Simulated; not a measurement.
# Simulated STM of Co monolayer on Ir(100), started ferromagnetic

Aim: Tersoff-Hamann images and vacuum spectra of Co monolayer on Ir(100), started ferromagnetic.

Main program and level: unnamed code; plane-wave DFT, PBE, built-in PAW, in the first sound run; inputs show where later runs differ.

### 1. The structure

The cell holds 10 atoms: 8 Ir and 2 Co. Its edges and angles: a = 3.840 Å, b = 3.840 Å, c = 24.557 Å, α = 90.0°, β = 90.0°, γ = 90.0°. Vacuum lies along c.

### 2. Relaxing the slab

The structure is relaxed first, because levels and dipoles at a surface follow the positions of the outer atoms.

File input.yaml:

```yaml
crystal:
  lattice:
    - [3.84, 0.0, 0.0]
    - [0.0, 3.84, 0.0]
    - [0.0, 0.0, 24.5574468085]
  atoms:
    - { symbol: Ir, position: [0.0, 0.0, 0.3461271877] }
    - { symbol: Ir, position: [0.5, 0.5, 0.3461271877] }
    - { symbol: Ir, position: [0.0, 0.5, 0.4243112112] }
    - { symbol: Ir, position: [0.5, 0.0, 0.4243112112] }
    - { symbol: Ir, position: [0.0, 0.0, 0.5024952348] }
    - { symbol: Ir, position: [0.5, 0.5, 0.5024952348] }
    - { symbol: Ir, position: [0.0, 0.5, 0.5806792584] }
    - { symbol: Ir, position: [0.5, 0.0, 0.5806792584] }
    - { symbol: Co, position: [0.0, 0.0, 0.6538728123], spin: 3.0 }
    - { symbol: Co, position: [0.5, 0.5, 0.6538728123], spin: 3.0 }
magnetization:
  spin_polarized: true
kpoints:
  mp_grid: { grid: [7, 7, 1] }
hamiltonian:
  xc: pbe
scf:
  occupations: { method: fermi_dirac, width: 0.1 }
  convergence: { dr2_threshold: 1.0e-08 }
efield:
  axis: 3
  dipole_correction: true
  ramp_position: 0.97
  ramp_width: 0.06
relax:
  f_tol: 0.015
  max_steps: 90
  constraints: [{ sites: [0, 1, 2, 3] }]
output:
  write_potential: true
  write_density: true
  volumetric_format: npy
```

Command:

```
$ dft run input.yaml --threads 4 --pin off --max-ram 6144MiB --backend cpu --events-out ev --progress --plain --runs-dir out
```

Numbers of over 12 decimals in the logs are rounded to 6 here.

The log of the run:

```text
Engine: dft, x86_64-unknown-linux-gnu
Pseudopotentials: kind: paw
Pseudopotential: Ir, paw, valence charge 17, recommended cutoff 420 eV (normal), Ir.paw
Pseudopotential: Co, paw, valence charge 17, recommended cutoff 420 eV (normal), Co.paw
Functional definition: PBE
  parameter kappa = 0.804
  parameter beta = 0.066725
  exchange = pbe_x(kappa = kappa, mu = beta*pi^2/3)
  correlation = pbe_c(beta = beta)
Crystal: 10 atoms, lattice volume = 362.114 Å³
Basis set: ecut = 420 eV, 7099 PW (Γ), exchange–correlation on 54×54×360 points (8 copies of the dense FFT grid, shifted against one another)
Bands: 106, of which v1, the nominal top of the filled ones, is band 85 counted from 1 (84 counted from 0)
Symmetry: 16 space group operations
k-points: 10 of 49
Non-local potential: Ir, projectors of the file, l = 0: 3, l = 1: 2, l = 2: 2, l = 3: 1
Non-local potential: Co, projectors of the file, l = 0: 3, l = 1: 2, l = 2: 3, l = 3: 1
PAW form: soft (Blöchl's): semilocal exchange-correlation on the pseudo side does not see the compensation charge
PAW one-centre angular grid: Ir, 590 points (default); XC on 64 Gauss nodes
PAW one-centre angular grid: Co, 590 points (default); XC on 64 Gauss nodes
Initial density: superposition of atomic densities (neutral atoms: chi_scale 0, normalization atom)
Starting moments: Σ|m| = 6 μB on 2 of 10 sites
Initial wavefunctions: pseudopotential atomic-orbital guess
Functional: x = pbe(κ = 0.804, μ = 0.219515), c = pbe(β = 0.066725)
SCF iter   1: F=—  HF=-105729.865634 eV  |F-HF|=—  |Δ(HF+E_count)|=         —  Δρ=1.90e-2 (↑1.90e-2 ↓1.64e-2)  dr2=1.15e1  dr2_m=1.56e-1  M=5.621 μB ∫|m|=5.878 μB  β_m=1.00  ethr=3.10e-3  p=-0.000 e·Å  D=-1.19e-6 V/Å  ΔV_dip=0.00 eV  dr2_dipole=1.50e0  V_vac-E_F(+/−)=6.61/6.61 eV  ⟨swp⟩=7.8  Hψ=9312  notcnv=0  defer=28
Mixer restart at iter 1: flushing history
efield: sawtooth ramp at fractional position 0.9700 (set: `efield.ramp_position`, or a place that a band, a saddle search or an elastic batch's reference lends), width 0.0600; the density the first Hamiltonian is built on has a dipole p = -0.000 e·Å; the dipole correction subtracts the counter field D = -1.19e-6 V/Å, which shifts the + side's vacuum level by +0.00 eV against the − side's; the planar-averaged density in the ramp window peaks in size at 6.5e-6 e/Å³
preconditioner: auto → LDOS  [metal: Δε(μ)=0.013 eV  Ē_g=6.931 eV  σ=0.100 eV  W_gap=0.03  n_scr=90 (ndim 8)  ℏωp=18.5 eV  f_vac=0.551  D(μ)=12.17/eV (n_scr^D=106)]
spin=Collinear: LDOS preconditioning applied to the charge; magnetization (m = ρ↑ − ρ↓) channel mixes plain (no charge-response kernel on spin).
SCF iter   2: F=—  HF=-105729.115415 eV  |F-HF|=—  |Δ(HF+E_count)|=   7.50e-1  Δρ=1.27e-2 (↑1.27e-2 ↓8.96e-3)  dr2=4.03e0  dr2_m=4.68e-2  M=5.396 μB ∫|m|=5.856 μB  β_m=0.43  ethr=3.10e-3  p=0.032 e·Å  D=1.58e-2 V/Å  ΔV_dip=-0.39 eV  dr2_dipole=7.09e-1  V_vac-E_F(+/−)=5.83/6.22 eV  ⟨swp⟩=2.8  Hψ=3373  notcnv=0  defer=79
density mixer auto → msr1: a metal under ldos (density of states about μ 2.37 of a free-electron gas's, 90 screened modes)
SCF iter   3: F=—  HF=-105729.185922 eV  |F-HF|=—  |Δ(HF+E_count)|=   7.05e-2  Δρ=8.22e-3 (↑8.22e-3 ↓4.93e-3)  dr2=2.85e-1  dr2_m=1.13e-1  M=5.019 μB ∫|m|=5.676 μB  β_m=0.67  ethr=2.37e-3  p=0.081 e·Å  D=4.04e-2 V/Å  ΔV_dip=-0.99 eV  dr2_dipole=8.88e-2  V_vac-E_F(+/−)=4.81/5.80 eV  ⟨swp⟩=2.4  Hψ=2792  notcnv=0  defer=79
SCF iter   4: F=—  HF=-105729.559121 eV  |F-HF|=—  |Δ(HF+E_count)|=         —  Δρ=1.21e-2 (↑7.45e-3 ↓1.21e-2)  dr2=3.67e-1  dr2_m=3.11e-1  M=4.401 μB ∫|m|=5.039 μB  β_m=0.67  ethr=1.68e-4  p=0.093 e·Å  D=4.64e-2 V/Å  ΔV_dip=-1.14 eV  dr2_dipole=1.08e-1  V_vac-E_F(+/−)=4.47/5.61 eV  ⟨swp⟩=2.5  Hψ=3663  notcnv=0  defer=82
SCF iter   5: F=—  HF=-105729.554616 eV  |F-HF|=—  |Δ(HF+E_count)|=   4.50e-3  Δρ=4.55e-3 (↑3.78e-3 ↓4.55e-3)  dr2=3.35e-2  dr2_m=5.64e-2  M=4.396 μB ∫|m|=4.980 μB  β_m=0.83  ethr=1.68e-4  p=0.090 e·Å  D=4.48e-2 V/Å  ΔV_dip=-1.10 eV  dr2_dipole=1.13e-2  V_vac-E_F(+/−)=4.49/5.59 eV  ⟨swp⟩=2.4  Hψ=2935  notcnv=0  defer=73
SCF iter   6: F=—  HF=-105729.568451 eV  |F-HF|=—  |Δ(HF+E_count)|=   1.38e-2  Δρ=1.65e-3 (↑6.34e-4 ↓1.65e-3)  dr2=1.90e-2  dr2_m=2.65e-3  M=4.361 μB ∫|m|=4.909 μB  β_m=0.71  ethr=1.97e-5  p=0.087 e·Å  D=4.36e-2 V/Å  ΔV_dip=-1.07 eV  dr2_dipole=2.54e-3  V_vac-E_F(+/−)=4.46/5.53 eV  ⟨swp⟩=2.3  Hψ=3909  notcnv=0  defer=70
SCF iter   7: F=—  HF=-105729.566051 eV  |F-HF|=—  |Δ(HF+E_count)|=   2.40e-3  Δρ=5.15e-4 (↑5.15e-4 ↓2.87e-4)  dr2=3.41e-3  dr2_m=9.36e-5  M=4.353 μB ∫|m|=4.900 μB  β_m=0.63  ethr=1.11e-5  p=0.092 e·Å  D=4.62e-2 V/Å  ΔV_dip=-1.13 eV  dr2_dipole=6.68e-4  V_vac-E_F(+/−)=4.42/5.55 eV  ⟨swp⟩=2.6  Hψ=4088  notcnv=0  defer=70
SCF iter   8: F=—  HF=-105729.565748 eV  |F-HF|=—  |Δ(HF+E_count)|=   3.03e-4  Δρ=2.02e-4 (↑1.04e-4 ↓2.02e-4)  dr2=7.69e-4  dr2_m=2.30e-5  M=4.339 μB ∫|m|=4.885 μB  β_m=0.69  ethr=2.01e-6  p=0.094 e·Å  D=4.71e-2 V/Å  ΔV_dip=-1.16 eV  dr2_dipole=1.21e-4  V_vac-E_F(+/−)=4.39/5.55 eV  ⟨swp⟩=2.5  Hψ=3551  notcnv=0  defer=70
SCF iter   9: F=—  HF=-105729.565764 eV  |F-HF|=—  |Δ(HF+E_count)|=   1.69e-5  Δρ=9.84e-5 (↑8.31e-5 ↓9.84e-5)  dr2=1.14e-4  dr2_m=1.40e-5  M=4.333 μB ∫|m|=4.878 μB  β_m=0.76  ethr=4.52e-7  p=0.095 e·Å  D=4.75e-2 V/Å  ΔV_dip=-1.17 eV  dr2_dipole=2.99e-5  V_vac-E_F(+/−)=4.38/5.55 eV  ⟨swp⟩=2.1  Hψ=2860  notcnv=0  defer=70
SCF iter  10: F=—  HF=-105729.565824 eV  |F-HF|=—  |Δ(HF+E_count)|=   5.94e-5  Δρ=5.91e-5 (↑2.24e-5 ↓5.91e-5)  dr2=3.77e-5  dr2_m=3.40e-6  M=4.334 μB ∫|m|=4.878 μB  β_m=0.77  ethr=6.70e-8  p=0.095 e·Å  D=4.74e-2 V/Å  ΔV_dip=-1.16 eV  dr2_dipole=5.93e-6  V_vac-E_F(+/−)=4.38/5.55 eV  ⟨swp⟩=2.5  Hψ=3491  notcnv=0  defer=70
SCF iter  11: F=—  HF=-105729.565828 eV  |F-HF|=—  |Δ(HF+E_count)|=   4.43e-6  Δρ=3.63e-5 (↑2.37e-5 ↓3.63e-5)  dr2=7.53e-6  dr2_m=8.10e-7  M=4.332 μB ∫|m|=4.876 μB  β_m=0.72  ethr=2.22e-8  p=0.095 e·Å  D=4.75e-2 V/Å  ΔV_dip=-1.17 eV  dr2_dipole=1.73e-7  V_vac-E_F(+/−)=4.38/5.54 eV  ⟨swp⟩=2.5  Hψ=3531  notcnv=0  defer=70
SCF iter  12: F=—  HF=-105729.565829 eV  |F-HF|=—  |Δ(HF+E_count)|=   1.01e-6  Δρ=1.88e-5 (↑4.84e-6 ↓1.88e-5)  dr2=6.60e-7  dr2_m=3.22e-7  M=4.332 μB ∫|m|=4.875 μB  β_m=0.86  ethr=4.43e-9  p=0.095 e·Å  D=4.75e-2 V/Å  ΔV_dip=-1.17 eV  dr2_dipole=3.72e-10  V_vac-E_F(+/−)=4.38/5.54 eV  ⟨swp⟩=2.6  Hψ=4284  notcnv=0  defer=70
[...]
preconditioner: auto → LDOS  [metal: Δε(μ)=0.017 eV  Ē_g=6.497 eV  σ=0.100 eV  W_gap=0.04  n_scr=60 (ndim 8)  ℏωp=18.5 eV  f_vac=0.560  D(μ)=13.94/eV (n_scr^D=124)]
spin=Collinear: LDOS preconditioning applied to the charge; magnetization (m = ρ↑ − ρ↓) channel mixes plain (no charge-response kernel on spin).
SCF iter   2: F=—  HF=-105729.702655 eV  |F-HF|=—  |Δ(HF+E_count)|=   1.01e-3  Δρ=4.16e-5 (↑4.16e-5 ↓3.75e-5)  dr2=2.48e-5  dr2_m=2.12e-7  M=4.096 μB ∫|m|=4.681 μB  β_m=0.37  ethr=5.12e-8  p=0.096 e·Å  D=4.78e-2 V/Å  ΔV_dip=-1.17 eV  dr2_dipole=8.65e-7  V_vac-E_F(+/−)=4.38/5.55 eV  ⟨swp⟩=2.0  Hψ=3325  notcnv=0  defer=73
density mixer auto → msr1: a metal under ldos (density of states about μ 2.52 of a free-electron gas's, 90 screened modes)
SCF iter   3: F=—  HF=-105729.702653 eV  |F-HF|=—  |Δ(HF+E_count)|=   1.55e-6  Δρ=2.01e-5 (↑2.01e-5 ↓1.92e-5)  dr2=4.89e-6  dr2_m=1.67e-7  M=4.096 μB ∫|m|=4.681 μB  β_m=0.52  ethr=1.46e-8  p=0.096 e·Å  D=4.77e-2 V/Å  ΔV_dip=-1.17 eV  dr2_dipole=3.30e-9  V_vac-E_F(+/−)=4.38/5.55 eV  ⟨swp⟩=1.5  Hψ=2241  notcnv=0  defer=73
SCF iter   4: F=—  HF=-105729.702653 eV  |F-HF|=—  |Δ(HF+E_count)|=   4.55e-7  Δρ=8.61e-6 (↑7.43e-6 ↓8.61e-6)  dr2=5.83e-7  dr2_m=1.68e-7  M=4.095 μB ∫|m|=4.680 μB  β_m=0.66  ethr=2.88e-9  p=0.096 e·Å  D=4.77e-2 V/Å  ΔV_dip=-1.17 eV  dr2_dipole=1.19e-7  V_vac-E_F(+/−)=4.38/5.55 eV  ⟨swp⟩=2.1  Hψ=2981  notcnv=0  defer=73
SCF iter   5: F=—  HF=-105729.702654 eV  |F-HF|=—  |Δ(HF+E_count)|=   3.72e-7  Δρ=3.71e-6 (↑3.71e-6 ↓3.52e-6)  dr2=1.36e-7  dr2_m=3.43e-8  M=4.095 μB ∫|m|=4.680 μB  β_m=0.71  ethr=3.43e-10  p=0.095 e·Å  D=4.77e-2 V/Å  ΔV_dip=-1.17 eV  dr2_dipole=1.79e-8  V_vac-E_F(+/−)=4.38/5.55 eV  ⟨swp⟩=2.6  Hψ=3530  notcnv=0  defer=73
SCF iter   6: F=—  HF=-105729.702654 eV  |F-HF|=—  |Δ(HF+E_count)|=   3.90e-9  Δρ=2.06e-6 (↑2.06e-6 ↓9.03e-7)  dr2=2.07e-8  dr2_m=3.27e-9  M=4.095 μB ∫|m|=4.680 μB  β_m=0.66  ethr=7.98e-11  p=0.095 e·Å  D=4.77e-2 V/Å  ΔV_dip=-1.17 eV  dr2_dipole=5.34e-11  V_vac-E_F(+/−)=4.38/5.55 eV  ⟨swp⟩=2.5  Hψ=3298  notcnv=0  defer=73
SCF iter   7: F=—  HF=-105729.702654 eV  |F-HF|=—  |Δ(HF+E_count)|=   1.24e-8  Δρ=5.16e-7 (↑4.68e-7 ↓5.16e-7)  dr2=7.23e-9  dr2_m=2.78e-10  M=4.095 μB ∫|m|=4.680 μB  β_m=0.64  ethr=1.22e-11  p=0.095 e·Å  D=4.77e-2 V/Å  ΔV_dip=-1.17 eV  dr2_dipole=2.54e-9  V_vac-E_F(+/−)=4.38/5.55 eV  ⟨swp⟩=2.0  Hψ=3064  notcnv=0  defer=73
SCF iter   8: F=—  HF=-105729.702654 eV  |F-HF|=—  |Δ(HF+E_count)|=   2.94e-9  Δρ=1.46e-6 (↑4.56e-7 ↓1.46e-6)  dr2=3.86e-8  dr2_m=9.93e-10  M=4.095 μB ∫|m|=4.680 μB  β_m=0.82  ethr=4.25e-12  p=0.095 e·Å  D=4.77e-2 V/Å  ΔV_dip=-1.17 eV  dr2_dipole=1.37e-8  V_vac-E_F(+/−)=4.38/5.55 eV  ⟨swp⟩=1.7  Hψ=2403  notcnv=0  defer=73
SCF iter   9: F=-105729.702654 eV  HF=-105729.702654 eV  |F-HF|=2.91e-11  |Δ(HF+E_count)|=   1.56e-9  Δρ=1.60e-7 (↑7.97e-8 ↓1.60e-7)  dr2=2.13e-10  dr2_m=2.86e-11  M=4.095 μB ∫|m|=4.680 μB  ethr=4.25e-12  p=0.095 e·Å  D=4.77e-2 V/Å  ΔV_dip=-1.17 eV  dr2_dipole=3.74e-11  V_vac-E_F(+/−)=4.38/5.55 eV  ⟨swp⟩=7.1  Hψ=12635  notcnv=0
SCF 5 converged in 9 iterations: F = -105729.702654 eV  dr2 = 2.13e-10
relax step   5: F+E_penalty+E_count = -105729.70265387 eV  Δ(F+E_penalty+E_count) = -1.488e-4 eV  max|allowed force component| = 3.671e-3 eV/Å  Δτ_max = 0.0023 Å  (9 SCF iters, accepted)
NSCF: frozen V_eff on 10 k-points
the band table was solved once a step of the walk had ended and its energy, with any forces and stress, was formed, with the checks that follow a solve (10449 applications of the Hamiltonian). They found nothing against the state; the energy, forces and stress were not computed again (output.eigenvalues in the input reference)
WARN: The output density's exchange-correlation potential varies sharply where the density is thin. Do not read a vacuum level from v_tot or v_xc, or from such a field of the output density. On a cell that repeats whose density bears no net charge and no dipole along the vacuum's axis use v_es (v_loc + v_h of the components); under efield.dipole_correction with no amplitude use v_es + v_field, which holds any externa [...]
SCF converged after 9 iterations
Magnetization: 4.0951 μB (87.0475 up, 82.9525 down)
Absolute magnetization: 4.6830 μB (∫|ρ↑−ρ↓|, with the PAW one-centre terms)
Spin contamination: 0.6117 ħ² per cell (⟨S²⟩ above its minimum at these occupations)
Per-site moments (μB) at R_I (Å): [(0.043873, 1.120057), (0.043873, 1.120057), (0.00419024, 1.120057), (0.00419024, 1.120057), (-0.081082, 1.120057), (-0.081082, 1.120057), (0.260673, 1.045229), (0.260673, 1.045229), (1.800833, 1.045229), (1.800833, 1.045229)]
Free energy (F): -105729.702654 eV
Harris-Foulkes:  -105729.702654 eV  (|F-HF|=2.91e-11)
Internal energy: -105729.247117 eV  (E = F + TS)
E sigma→0 (E₀):  -105729.474886 eV
Entropy (-TS):   -0.455536 eV (-45.554 meV/atom)
Fermi energy:    6.084912 eV
Dipole field:    D = 0.047720 V/Å  (p = 0.095495 e·Å, saw-weighted, corrected)
Work function:   Φ+ = 4.3763 eV   Φ− = 5.5481 eV
Levels:          The Fermi level and band energies are counted from a zero that moves with the ramp; work functions are not
--- Per-component energies (eV) ---
  E_band       = -4203.105978
  E_kinetic    = 5873.938636
  E_local      = -293567.080680  (includes V_loc(G=0)·N_el)
  E_nonlocal   = 1502.207336
  E_hartree    = 143813.280198
  E_xc         = -2451.285822
  E_vxc        = -2796.760001  (∫ρ·V_xc dr)
  E_paw        = -76823.176281  (= ΣΔE_a)
  E_vpaw       = -2841.623252  (= ΣTr[D̂ρ^β])
  E_aug_tail   = 0.000624  (compensation charges beyond the density's cutoff)
  E_efield     = 0.002279  (sawtooth field / dipole correction)
  E_vefield    = -0.349170  (∫n·V_field dr)
  E_ewald      = 115922.866594
  E_smearing   = -0.455536  (= −TS)
  E_closure    = -0.000000  (closes the sum)
  Σ components = -105729.702654   (vs F -105729.702654, Δ=0.00e0)
--- Forces (eV/Å), atoms counted from 1 ---
  atom   1  Ir     0.00000000    -0.00000000     0.64958242
  atom   2  Ir     0.00000000    -0.00000000     0.64958242
  atom   3  Ir    -0.00000000     0.00000000    -0.64766670
  atom   4  Ir    -0.00000000     0.00000000    -0.64766670
  atom   5  Ir    -0.00000000     0.00000000    -0.00367058
  atom   6  Ir    -0.00000000     0.00000000    -0.00367058
  atom   7  Ir     0.00000000    -0.00000000     0.00220345
  atom   8  Ir     0.00000000    -0.00000000     0.00220345
  atom   9  Co    -0.00000000    -0.00000000    -0.00044853
  atom  10  Co    -0.00000000    -0.00000000    -0.00044853
  max |Σ_I F_I| component: 1.05e-7 eV/Å
--- Band table (eV; the first three rows and the last of 20) ---
  k-point 0 ↑: bands = [... 81 lower, 5.9483, 6.0312, 6.0312, 6.5371, 6.5448, 6.6000, 6.7458, 7.0641, ... 17 higher]
  k-point 1 ↑: bands = [... 81 lower, 5.8184, 5.8557, 6.0046, 6.3278, 6.3311, 6.4671, 6.5029, 6.5307, ... 17 higher]
  k-point 2 ↑: bands = [... 81 lower, 5.3582, 5.5641, 5.6403, 5.7464, 5.7888, 5.8922, 5.9773, 6.0957, ... 17 higher]
  k-point 9 ↓: bands = [... 81 lower, 5.6649, 6.2272, 6.3411, 6.5521, 6.6267, 6.6998, 6.7121, 6.8804, ... 17 higher]
--- Relaxed structure (5 steps of the walk, 5 accepted, 0 SCFs on fresh bases) ---
  F+E_penalty+E_count = -105729.70265387 eV   max|allowed force component| = 3.671e-3 eV/Å
  atoms:
    - { symbol: Ir, position: [0.0, 0.0, 0.346127] }
    - { symbol: Ir, position: [0.5, 0.5, 0.346127] }
    - { symbol: Ir, position: [0.0, 0.5, 0.424311] }
    - { symbol: Ir, position: [0.5, 0.0, 0.424311] }
    - { symbol: Ir, position: [1.1204603760016038e-18, 0, 0.503397] }
    - { symbol: Ir, position: [0.5, 0.5, 0.503397] }
    - { symbol: Ir, position: [3.945212251329751e-18, 0.5, 0.583854] }
    - { symbol: Ir, position: [0.5, 0, 0.583854] }
    - { symbol: Co, position: [-3.3359323999937053e-18, 0, 0.651188] }
    - { symbol: Co, position: [0.5, 0.5, 0.651188] }
```

Wall time 94 s (4 threads of Intel Xeon Platinum 8488C (Sapphire Rapids), shared host); peak memory 1.4 GiB; 6 min of CPU time.

Relaxation path:

```
step  energy less that of the first step (eV)  largest force component (eV/Å)
   1                                   0.0000                          1.0593
   2                                  -0.0901                          0.2651
   3                                  -0.1325                          0.1636
   4                                  -0.1367                          0.0441
   5                                  -0.1368                          0.0037
```

The run keeps the 16 symmetry operations that it works with, so distortions that break them were not tested.

The atoms that moved most (Å):

```
atom     dx     dy      dz  length
 Ir7  0.000  0.000   0.078   0.078
 Ir8  0.000  0.000   0.078   0.078
Co10  0.000  0.000  -0.066   0.066
 Co9  0.000  0.000  -0.066   0.066
 Ir5  0.000  0.000   0.022   0.022
 Ir6  0.000  0.000   0.022   0.022
```

Numbers from this step:

```yaml
energy_at_zero_smearing: -105729.4749 eV
total_moment: 4.095 μB
work_function_upper_face: 4.376 eV
work_function_lower_face: 5.548 eV
dipole_along_the_normal: 0.09550 e·Å
step_between_the_vacuum_levels: -1.172 eV
```

Site moment by atom:

```
atom  site moment (μB)
 Ir1              0.04
 Ir2              0.04
 Ir3              0.00
 Ir4              0.00
 Ir5             -0.08
 Ir6             -0.08
 Ir7              0.26
 Ir8              0.26
 Co9              1.80
Co10              1.80
```

The relaxation took 5 steps and lowered the energy by 0.14 eV; the largest force on the free atoms ends at 0.0037 eV/Å.

The work function of the upper face is 4.38 eV.

[end of part 1 of 4]

[Logs are printed without paths, hosts, clocks, repeated set-up lines and the standing remarks that a program may print on its own settings, such as how far it seeks lower states.]

[Hosts, paths, dates, database ids (printed as entryN), source tags and the programs' standing remarks are cut or masked in the printed files.]
